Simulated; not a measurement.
# A ladder of settings on random hcp alloy of Ti and Zr (64 atoms), part 2 of 2

Aim: see how far forces, energy and pressure of random hcp alloy of Ti and Zr (64 atoms) move when the settings change, and what each change costs. A setting counts as converged where the r.m.s. difference of forces stays under 1 % of the r.m.s. force.

Kohn-Sham DFT, PBE, PAW (set soft_2), plane waves.

The cell: 13 Ti and 51 Zr. The host structure and its lattice constant were typed by rule, without a check against the phase diagram.

So far. Step 3 (Support functions low): Forces differ from the reference by 2.3 meV/Å r.m.s., 0.50 % of their size, within a tolerance of 1 %; the energy by -0.33 meV/atom. Step 4 (Functional RPBE): Forces differ from the reference by 13 meV/Å r.m.s., 2.9 % of their size; the pressure by +2.4 GPa.

## Step 5: Γ point alone

Γ alone is the cheapest sampling; it is sound only if the cell is large enough.

This step: Kohn-Sham DFT, PBE, PAW (set soft_2), plane waves.

input.yaml reads:

```yaml
crystal:
  lattice:
    - [12.6996, 0.0, 0.0]
    - [-6.3498, 10.99818, 0.0]
    - [0.0, 0.0, 10.106]
  atoms:
    [... the 64 atom lines of step 2 ...]
kpoints:
  mp_grid: { grid: [1, 1, 1] }
hamiltonian:
  xc: pbe
scf:
  occupations: { method: fermi_dirac, width: 0.1 }
output:
  forces: true
  stress: true
  populations: true
  dos:
    method: { smearing: { sigma: 0.08 } }
    de: 0.1
    projected: { site_lists: { Ti: [Ti], Zr: [Zr] } }
  eigenvalues: true
```

The run is started by

```
$ dft run input.yaml --threads 4 --pin off --max-ram 8192MiB --backend cpu --events-out ev --progress --plain --runs-dir out
```

Numbers of over 12 decimals in the logs are rounded to 6 here.

What it wrote:

```text
[...]
Crystal: 64 atoms, lattice volume = 1411.530 Å³
Basis set: ecut = 420 eV, 27609 PW (Γ), exchange–correlation on 180×180×144 points (8 copies of the dense FFT grid, shifted against one another)
Bands: 461, of which v1, the nominal top of the filled ones, is band 384 counted from 1 (383 counted from 0)
Symmetry: 1 space group operations
[...]
k-points: 1
[...]
SCF iter   1: F=—  HF=-245866.684725 eV  |F-HF|=—  |Δ(HF+E_count)|=         —  Δρ=1.03e-2  dr2=1.41e1  ethr=1.77e-3  ⟨swp⟩=7.0  Hψ=1986  notcnv=0
[...]
SCF iter   8: F=-245866.329025 eV  HF=-245866.329025 eV  |F-HF|=2.53e-8  |Δ(HF+E_count)|=   3.11e-9  Δρ=1.11e-6  dr2=3.43e-8  ethr=1.30e-11  ⟨swp⟩=13.0  Hψ=1931  notcnv=0
SCF 1 converged in 8 iterations: F = -245866.329025 eV  dr2 = 3.43e-8
[...]
SCF converged after 8 iterations
Free energy (F): -245866.329025 eV
[...]
Internal energy: -245863.535219 eV  (E = F + TS)
E sigma→0 (E₀):  -245864.932122 eV
Entropy (-TS):   -2.793806 eV (-43.653 meV/atom)
Fermi energy:    13.768205 eV
[...]
--- Forces (eV/Å), atoms counted from 1 ---
  atom   1  Ti     0.16892235     0.04305039    -0.27466868
  atom   2  Zr     0.54196969     0.03440108     0.44869482
  atom   3  Zr    -0.29878831    -0.19910827     0.31407366
  atom   4  Ti     0.76412825    -0.08541062    -0.01998352
  atom   5  Zr     0.57773435    -0.13695329    -0.55266559
  atom   6  Zr     0.43929905     0.66566596     0.02356028
  atom   7  Zr     0.73080666    -0.07814741     0.59927730
  atom   8  Zr     0.60427545     0.02982564    -0.01925518
  atom   9  Zr     0.24583102     0.79582100     0.58115396
  atom  10  Zr     0.44233521    -0.47607001     0.09863097
  atom  11  Zr     0.22963931    -0.07821260    -0.73854153
  atom  12  Zr     0.68534285    -0.05142859     0.49037386
  atom  13  Zr    -0.96370738     0.05933794     0.01527465
  atom  14  Zr    -0.23341346     0.19119308    -0.55790243
[...]
atom  63  Ti     0.09830859     0.27340925     0.17075224
  atom  64  Zr     0.33260034     0.32193180    -0.21032002
  max |Σ_I F_I| component: 1.91e-5 eV/Å
--- Stress (GPa, compression-positive) ---
        1.525132      -0.027609       0.029072
       -0.027609       1.764838      -0.015210
        0.029072      -0.015210       1.396807
  P = ⅓ Tr σ = 1.5623 GPa (15.623 kbar)
--- Band table (eV) ---
[...]
--- Löwdin populations: 64 sites ---
  site symbol       q [e]
     0     Ti     11.5945
     1     Zr     12.0232
     2     Zr     12.0070
[...]
63     Zr     12.0067
  spilling = 0.006647 (of n_electrons = 768.000000)
```

Wall time 29 s (4 threads of Arm Neoverse V2, shared host); peak memory 2.1 GiB; 1.9 min of CPU time.

Forces differ from the reference by 56 meV/Å r.m.s., 12 % of their size, far over a tolerance of 1 %; the energy by +26 meV/atom and the pressure by +0.16 GPa. The setting is coarser than the default on purpose.

## Step 6: Dispersion D4

Semilocal functionals miss long-range dispersion, so a term for it is added. Such a term doesn't depend on the density, so the levels stay.

This step: Kohn-Sham DFT, PBE+D4, PAW (set soft_2), plane waves.

input.yaml, the sections that differ from step 5:

```yaml
kpoints:
  mp_grid: { grid: [2, 2, 2] }
hamiltonian:
  xc: pbe
  dispersion: d4
output:
  forces: true
  stress: true
  populations: true
  dos:
    method: { smearing: { sigma: 0.15 } }
    de: 0.1
    projected: { site_lists: { Ti: [Ti], Zr: [Zr] } }
  eigenvalues: true
# crystal, scf: as in step 5
```

What it wrote:

```text
[...]
Crystal: 64 atoms, lattice volume = 1411.530 Å³
Basis set: ecut = 420 eV, 27609 PW (Γ), exchange–correlation on 180×180×144 points (8 copies of the dense FFT grid, shifted against one another)
Bands: 461, of which v1, the nominal top of the filled ones, is band 384 counted from 1 (383 counted from 0)
Symmetry: 1 space group operations
[...]
k-points: 8
[...]
SCF iter   1: F=—  HF=-245881.315640 eV  |F-HF|=—  |Δ(HF+E_count)|=         —  Δρ=8.74e-3  dr2=1.00e1  ethr=1.77e-3  ⟨swp⟩=6.6  Hψ=14266  notcnv=0
[...]
SCF iter   7: F=—  HF=-245881.062292 eV  |F-HF|=—  |Δ(HF+E_count)|=   2.72e-7  Δρ=3.33e-6  dr2=4.66e-7  ethr=5.56e-10  ⟨swp⟩=2.8  Hψ=5300  notcnv=0
SCF iter   8: F=-245881.062292 eV  HF=-245881.062292 eV  |F-HF|=1.04e-8  |Δ(HF+E_count)|=   1.60e-7  Δρ=7.72e-7  dr2=1.55e-8  ethr=1.30e-11  ⟨swp⟩=8.1  Hψ=12016  notcnv=0
SCF 1 converged in 8 iterations: F = -245881.062292 eV  dr2 = 1.55e-8
[...]
SCF converged after 8 iterations
Free energy (F): -245881.062292 eV
[...]
Internal energy: -245878.714917 eV  (E = F + TS)
E sigma→0 (E₀):  -245879.888605 eV
Entropy (-TS):   -2.347376 eV (-36.678 meV/atom)
Fermi energy:    13.870411 eV
[...]
Σ components = -245881.062292   (vs F -245881.062292, Δ=0.00e0)
--- Forces (eV/Å), atoms counted from 1 ---
  atom   1  Ti     0.20979523     0.00254319    -0.30070917
  atom   2  Zr     0.58931507     0.02605930     0.52458766
  atom   3  Zr    -0.27219882    -0.17034512     0.31640327
  atom   4  Ti     0.83586267    -0.12423956    -0.00998760
[...]
atom  64  Zr     0.36006428     0.32062352    -0.25516817
  max |Σ_I F_I| component: 9.93e-6 eV/Å
--- Stress (GPa, compression-positive) ---
       -0.409164      -0.014836       0.037496
       -0.014836      -0.089522       0.011596
        0.037496       0.011596       0.268749
  P = ⅓ Tr σ = -0.0766 GPa (-0.766 kbar)
--- Band table (eV; the first three rows and the last of 8) ---
[...]
--- Löwdin populations: 64 sites ---
  site symbol       q [e]
     0     Ti     11.6096
     1     Zr     12.0195
     2     Zr     11.9955
[...]
63     Zr     11.9994
  spilling = 0.006556 (of n_electrons = 768.000000)
```

Wall time 4.7 min (4 threads); peak memory 5.5 GiB.

Forces differ from the reference by 0.92 meV/Å r.m.s., 0.20 % of their size; the pressure by -1.5 GPa.

## Step 7: Cutoff 200 eV

A lower cutoff means fewer plane waves; the question is what that does to the forces. It goes from 420 to 200 eV.

This step: Kohn-Sham DFT, PBE, PAW (set soft_2), plane waves.

input.yaml, the sections that differ from step 6:

```yaml
hamiltonian:
  xc: pbe
output:
  forces: true
  stress: true
  populations: intrinsic
  dos:
    method: { smearing: { sigma: 0.1 } }
    de: 0.1
    projected: { site_lists: { Ti: [Ti], Zr: [Zr] } }
  eigenvalues: true
basis:
  ecutwfc: "200 eV"
# crystal, kpoints, scf: as in step 6
```

What it wrote:

```text
Warning: basis.ecutwfc = 200 eV is below the records' recommended 420 eV, and the density's cutoff is lower with it unless basis.ecutrho_ratio is high enough to keep the records' density cutoff: compare with a run at a higher cutoff
[...]
Crystal: 64 atoms, lattice volume = 1411.530 Å³
Basis set: ecut = 200 eV, 9089 PW (Γ), exchange–correlation on 120×120×96 points (8 copies of the dense FFT grid, shifted against one another)
Bands: 461, of which v1, the nominal top of the filled ones, is band 384 counted from 1 (383 counted from 0)
Symmetry: 1 space group operations
[...]
k-points: 8
[...]
SCF iter   1: F=—  HF=-245749.309952 eV  |F-HF|=—  |Δ(HF+E_count)|=         —  Δρ=5.91e-2  dr2=9.50e1  ethr=1.77e-3  ⟨swp⟩=7.1  Hψ=14722  notcnv=0
[...]
SCF iter  11: F=-245738.370788 eV  HF=-245738.370788 eV  |F-HF|=6.29e-9  |Δ(HF+E_count)|=   5.15e-9  Δρ=4.93e-7  dr2=7.58e-9  ethr=1.30e-11  ⟨swp⟩=9.8  Hψ=10193  notcnv=0
SCF 1 converged in 11 iterations: F = -245738.370788 eV  dr2 = 7.58e-9
[...]
SCF converged after 11 iterations
Free energy (F): -245738.370788 eV
[...]
Internal energy: -245735.864727 eV  (E = F + TS)
E sigma→0 (E₀):  -245737.117758 eV
Entropy (-TS):   -2.506061 eV (-39.157 meV/atom)
Fermi energy:    13.928020 eV
[...]
--- Forces (eV/Å), atoms counted from 1 ---
  atom   1  Ti     0.26049905     0.00341904    -0.42999615
  atom   2  Zr     0.65220668     0.02941024     0.70792743
  atom   3  Zr    -0.32721165    -0.19226124     0.34564368
  atom   4  Ti     1.03875695    -0.27007906     0.03111022
  atom   5  Zr     0.64105194    -0.02933290    -0.61901328
  atom   6  Zr     0.53739591     0.70368443    -0.00210035
  atom   7  Zr     0.92337518    -0.19978960     0.69904584
  atom   8  Zr     0.63059057    -0.00986439    -0.00304837
  atom   9  Zr     0.36381227     0.95487297     0.64678677
  atom  10  Zr     0.39145620    -0.45434888     0.07457797
  atom  11  Zr     0.19614280    -0.16617067    -0.85628607
  atom  12  Zr     0.84838507    -0.03850435     0.65536453
  atom  13  Zr    -0.97469321     0.05044289     0.00952011
  atom  14  Zr    -0.25777618     0.09763796    -0.66623081
[...]
atom  63  Ti     0.08883219     0.20868052     0.34842652
  atom  64  Zr     0.43471199     0.36739786    -0.28318075
  max |Σ_I F_I| component: 2.32e-5 eV/Å
--- Stress (GPa, compression-positive) ---
       -1.282828      -0.012096       0.034480
       -0.012096      -0.775348      -0.029430
        0.034480      -0.029430       1.194734
  P = ⅓ Tr σ = -0.2878 GPa (-2.878 kbar)
--- Band table (eV; the first three rows and the last of 8) ---
[...]
--- intrinsic populations: 64 sites ---
  site symbol       q [e]
     0     Ti     11.7301
     1     Zr     12.0875
     2     Zr     12.0653
[...]
63     Zr     12.0690
  spilling = 0.000000 (of n_electrons = 768.000000)
```

The job ended after 1.8 min (4 threads; peak memory 5.5 GiB).

The program notes that the cutoff lies under the one recommended for these potentials.

Forces differ from the reference by 72 meV/Å r.m.s., 16 % of their size, far over a tolerance of 1 %; the energy by +2026 meV/atom and the pressure by -1.7 GPa. The setting is coarser than the default on purpose.

## Step 8: All settings compared

Differences are against the plane-wave reference (Kohn-Sham DFT, PBE, PAW (set soft_2), plane waves), whose r.m.s. force component is 0.456 eV/Å. Energies are set beside the reference only for runs with its functional, potentials and electron count. The program adds a Pulay correction for the finite basis to its stress, so pressure follows the cutoff otherwise than in a code without one. Times are for 4 threads of Arm Neoverse V2, shared host. The reference's time includes the DOS, ELF and grids, which some other runs skip.

```csv
run,"Δ force, r.m.s. (meV/Å)",share of r.m.s. force (%),Δ energy (meV/atom),Δ pressure (GPa),cycles,time,host memory (GiB)
reference,-,-,-,-,8,5.2 min,5.5
support functions low,2.26,0.495,-0.333,0.007,9,2.8 min,3.7
functional RPBE,13.3,2.92,-,2.36,8,5 min,5.5
Γ point alone,55.8,12.2,26.3,0.163,8,29 s,2.1
dispersion D4,0.915,0.201,-,-1.48,8,4.7 min,5.5
cutoff 200 eV,71.7,15.7,2026,-1.69,11,1.8 min,5.5
```

## Step 9: The reference in detail

The comparisons rest on this run, so its electronic structure is set out here.

Length of the force by element:

```csv
element,coordination,atoms,mean length of the force (eV/Å),spread,least,most
Ti,all,13,0.464,0.156,0.235,0.847
Zr,all,51,0.790,0.314,0.0373,1.59
```

States in the cell by windows of 1 eV, zero at the Fermi level; the larger projections on atomic orbitals stand beside the total:

```csv
from (eV),to (eV),total,Zr d,Ti d,Zr s,Ti s
-18,-6,0.0,0.0,0.0,0.0,0.0
-6,-5,2.2,0.0,0.0,1.7,0.5
-5,-4,8.1,0.3,0.0,5.8,1.7
-4,-3,20.7,5.6,0.5,10.6,3.3
-3,-2,67.1,45.2,5.0,12.5,3.1
-2,-1,74.3,53.6,11.7,5.3,1.3
-1,0,81.6,54.5,18.5,3.6,0.8
```

Between -26 and -18 eV lie 1 more states.

The stored curve holds about 255 of the 768 electrons; the rest, give or take the few that broadening carries across the Fermi level, lie in deeper levels below its range.

The levels nearest the highest filled one (over half full), pooled over k-points and spins:

```csv
level less the highest filled one (eV),occupation
-0.0195,1.10
-0.0167,1.09
-0.0135,1.07
-0.0117,1.06
-0.0012,1.01
0,1.01
0.0111,0.95
0.0237,0.888
0.0257,0.878
0.0294,0.86
0.0431,0.794
0.0445,0.787
```

ELF in the ab plane at fractional z = 0.000, with atoms of Ti and Zr within 0.2 Å of it. It is the smooth field of the valence electrons, not physical close to the nuclei.

Values, 13 rows by 16 columns, each cell a mean:
```
0.38 0.45 0.30 0.69 0.53 0.42 0.32 0.68 0.51 0.41 0.34 0.68 0.50 0.45 0.26 0.48
0.29 0.37 0.23 0.19 0.25 0.34 0.20 0.20 0.29 0.37 0.20 0.20 0.28 0.40 0.24 0.16
0.62 0.45 0.20 0.42 0.60 0.51 0.19 0.39 0.62 0.40 0.19 0.43 0.64 0.31 0.19 0.38
0.54 0.38 0.29 0.70 0.55 0.38 0.30 0.67 0.54 0.35 0.34 0.62 0.57 0.34 0.28 0.70
0.30 0.50 0.23 0.25 0.29 0.47 0.23 0.34 0.28 0.41 0.23 0.37 0.32 0.52 0.22 0.31
0.52 0.28 0.21 0.25 0.43 0.24 0.24 0.31 0.57 0.42 0.23 0.26 0.41 0.20 0.24 0.29
0.60 0.33 0.22 0.50 0.39 0.30 0.26 0.68 0.53 0.38 0.23 0.47 0.42 0.27 0.28 0.61
0.37 0.54 0.26 0.24 0.33 0.56 0.24 0.40 0.35 0.52 0.23 0.30 0.33 0.51 0.28 0.52
0.42 0.27 0.23 0.22 0.36 0.20 0.24 0.22 0.45 0.31 0.22 0.24 0.44 0.31 0.23 0.23
0.59 0.38 0.20 0.45 0.43 0.26 0.24 0.61 0.56 0.39 0.21 0.61 0.57 0.39 0.23 0.59
0.45 0.52 0.25 0.36 0.33 0.54 0.29 0.59 0.44 0.49 0.30 0.59 0.44 0.48 0.31 0.63
0.28 0.29 0.25 0.19 0.33 0.30 0.23 0.20 0.35 0.30 0.22 0.18 0.33 0.28 0.19 0.19
0.45 0.29 0.19 0.52 0.58 0.49 0.20 0.55 0.60 0.43 0.21 0.55 0.63 0.37 0.22 0.35
```
Columns run along a (12.7 Å), rows up along b (12.7 Å). Atoms in or near the plane, at fractional coordinates: Ti at (0.00, 0.00), Zr at (0.00, 0.25), Zr at (0.99, 0.49), Zr at (0.00, 0.75), Zr at (0.26, 0.00), Ti at (0.25, 0.26), Ti at (0.25, 0.51), Zr at (0.26, 0.76), Zr at (0.50, 0.01), Zr at (0.50, 0.25), Zr at (0.51, 0.51), Zr at (0.50, 0.74), Zr at (0.75, 0.00), Zr at (0.75, 0.25) and more.

Electrostatic potential energy in the ab plane at fractional z = 0.000, with atoms of Ti and Zr within 0.2 Å of it. With pseudopotentials it is smooth inside the atoms' cores, unlike the true potential.

Ten even steps from '0' (-64 eV) to '9' (15 eV), each cell a mean:
```
568999730137999631158998520258999755
799999865689999766799998766799999877
999999999999999999999999999999999999
988899999877899999988999999988999999
434799986323799987445899986446899987
003799851003799851004899740015899851
037999741147999620037998510148999730
689999876789998754689998644689999755
999999999999999988999999889999999999
988999999888999999877899999988999999
446899986556899986324799987556899986
015899865456899851004799865456999841
047999755578999731147999755568998510
689999877899999866789999877899998644
999999999999999999999999999999999888
888999999888999999888899999888899999
435899986556899986335799986335799986
015899854456999841004899851004899841
147999755579999620148999630147998620
689999877899999765789999765789998755
999999999999999999999999999999999989
988999999888899999878899999888999999
656899986434799985324799985335899997
456899851003799840004899730015899865
```
Columns run along a (12.7 Å; values clipped at the 3rd and 97th percentile), rows up along b (12.7 Å). Atoms in or near the plane, at fractional coordinates: Ti at (0.00, 0.00), Zr at (0.00, 0.25), Zr at (0.99, 0.49), Zr at (0.00, 0.75), Zr at (0.26, 0.00), Ti at (0.25, 0.26), Ti at (0.25, 0.51), Zr at (0.26, 0.76), Zr at (0.50, 0.01), Zr at (0.50, 0.25), Zr at (0.51, 0.51), Zr at (0.50, 0.74), Zr at (0.75, 0.00), Zr at (0.75, 0.25) and more.

Within 0.4 eV of the Fermi level the largest share is Zr d (66 % of the projected weight).

## Step 10: Structure statistics

Bonds and neighbours are counted at the geometry of the runs.

Density 6.21 g/cm³, 22.06 Å³ an atom.

Pair distribution functions g(r), in bins of 0.1 Å:

```csv
r (Å),total,Zr-Zr,Zr-Ti,Ti-Ti
2.85,0.00,0.00,0.00,0.00
2.95,0.75,0.79,0.57,1.50
3.05,4.81,4.44,5.42,5.62
3.15,10.80,12.00,7.68,17.50
3.25,4.33,4.11,4.82,3.76
3.35,0.54,0.39,0.92,0.00
3.45,0.00,0.00,0.00,0.00
3.55,0.00,0.00,0.00,0.00
3.65,0.00,0.00,0.00,0.00
3.75,0.00,0.00,0.00,0.00
3.85,0.00,0.00,0.00,0.00
3.95,0.00,0.00,0.00,0.00
4.05,0.00,0.00,0.00,0.00
4.15,0.00,0.00,0.00,0.00
4.25,0.09,0.09,0.09,0.00
4.35,1.01,1.04,1.07,0.00
4.45,2.97,2.97,3.09,1.99
4.55,1.12,1.13,0.91,2.58
4.65,0.13,0.08,0.16,0.61
4.75,0.00,0.00,0.00,0.00
4.85,0.07,0.07,0.07,0.00
4.95,0.31,0.32,0.34,0.00
5.05,0.65,0.68,0.40,2.09
5.15,0.29,0.29,0.32,0.00
5.25,0.14,0.19,0.06,0.00
5.35,1.53,1.26,1.95,2.31
5.45,5.00,5.25,4.74,3.13
5.55,3.37,3.32,3.36,4.32
5.65,0.55,0.55,0.59,0.42
5.75,0.12,0.13,0.10,0.00
5.85,0.97,0.98,0.99,0.78
5.95,2.84,2.88,2.87,1.89
6.05,1.77,1.59,2.13,1.82
6.15,0.25,0.23,0.27,0.35
6.25,0.69,0.70,0.73,0.00
6.35,1.21,1.22,1.18,1.32
6.45,0.64,0.65,0.70,0.00
6.55,0.05,0.02,0.08,0.31
6.65,0.00,0.00,0.00,0.00
6.75,0.00,0.00,0.00,0.00
6.85,0.01,0.00,0.04,0.00
6.95,0.75,0.69,0.91,0.27
7.05,1.98,1.94,2.14,1.33
7.15,1.33,1.35,1.26,1.56
```

Neighbours by pair of elements; one cutoff, the widest of the pairs' first minima of g(r), serves all pairs of this metal:

```csv
pair A-B,cutoff (Å),bonds,mean length (Å),spread (Å),shortest (Å),B about A,A about B
Zr-Zr,3.68,249,3.15,0.075,2.92,9.77,9.77
Zr-Ti,3.68,114,3.16,0.085,2.98,2.23,8.77
Ti-Ti,3.68,21,3.14,0.066,2.98,3.23,3.23
```

How many atoms have how many bonded neighbours:

```csv
element,mean,12
Ti,12,13
Zr,12,51
```

For some of the pairs, g(r) has its first main peak near 3.14 Å (Zr-Zr), 3.14 Å (Zr-Ti) and 3.13 Å (Ti-Ti). Counting bonds as in the table, all Ti atoms have 12 and all Zr atoms have 12 bonded neighbours.

Local excerpt of 13 atoms (numbers count through the whole input) about Zr49, picked at random; x, y, z are measured from there.

```csv
atom,x,y,z,distance (Å),bonds,Fx,Fy,Fz (eV/Å)
Zr49,0.00,0.00,0.00,0.00,12,0.64,-0.13,0.44
Zr48,-1.49,-0.89,-2.50,3.04,12,-0.65,-0.76,-0.28
Zr64,1.66,-0.98,-2.41,3.08,12,0.36,0.32,-0.26
Zr52,0.05,1.84,-2.48,3.09,12,0.75,-0.19,-0.19
Zr33,-3.12,0.04,-0.01,3.12,12,0.01,-0.33,0.12
Zr46,-1.53,-0.92,2.57,3.13,12,-0.05,-0.48,0.08
Zr53,-1.51,2.75,-0.02,3.13,12,-0.42,-0.11,1.10
Zr50,0.06,1.78,2.59,3.14,12,-0.15,0.10,-0.17
Zr5,1.65,2.69,0.04,3.15,12,0.61,-0.07,-0.56
Zr45,-1.47,-2.84,0.06,3.20,12,-0.62,0.31,-0.14
Zr62,1.73,-0.95,2.57,3.24,12,-0.20,0.09,-0.08
Zr61,1.59,-2.85,0.10,3.27,12,0.87,0.59,-0.16
Ti1,3.27,0.00,0.07,3.27,12,0.21,0.00,-0.30
```

The column of bonds counts only the pairs Zr-Zr within 3.68 Å, Zr-Ti within 3.68 Å, Ti-Ti within 3.68 Å; other neighbours, such as metal atoms beside each other in a compound, aren't counted, and periodic images can show an atom twice.

## Step 11: Results

* free energy per atom: -3841.6877 eV/atom
* density: 6.205 g/cm³
* pressure: 1.4 GPa
* r.m.s. force component: 0.4563 eV/Å
* wall time of the 6 DFT runs: 20 min

What this shows: No finished run tests a higher cutoff or a denser k-mesh on its own, so convergence there is open, and in a cell without a clear gap sampling can be the largest error. Of the numerical variants, support functions low (0.50 %) stays within 1 % of the reference; Γ point alone (12 %) and cutoff 200 eV (16 %) lie over 1 %. Among the changes of functional, dispersion, potentials or spin set against this reference, functional RPBE moves the forces most, by 13 meV/Å r.m.s. (2.9 %). Differences between support functions and plane waves include what basis error the plane-wave run still has.

253 levels are partly filled, by over 2 % (on the run's k-points), as in a metal. Counting bonds as in the table, all Ti atoms have 12 and all Zr atoms have 12 bonded neighbours.

Caveats: The geometry was built by rule, was displaced at random and isn't relaxed at this level: its force components are 0.46 eV/Å r.m.s.

[Logs are printed without paths, hosts, clocks, repeated set-up lines and the standing remarks that a program may print on its own settings, such as how far it seeks lower states.]

[Hosts, paths, dates, database ids (printed as entryN), source tags and the programs' standing remarks are cut or masked in the printed files.]
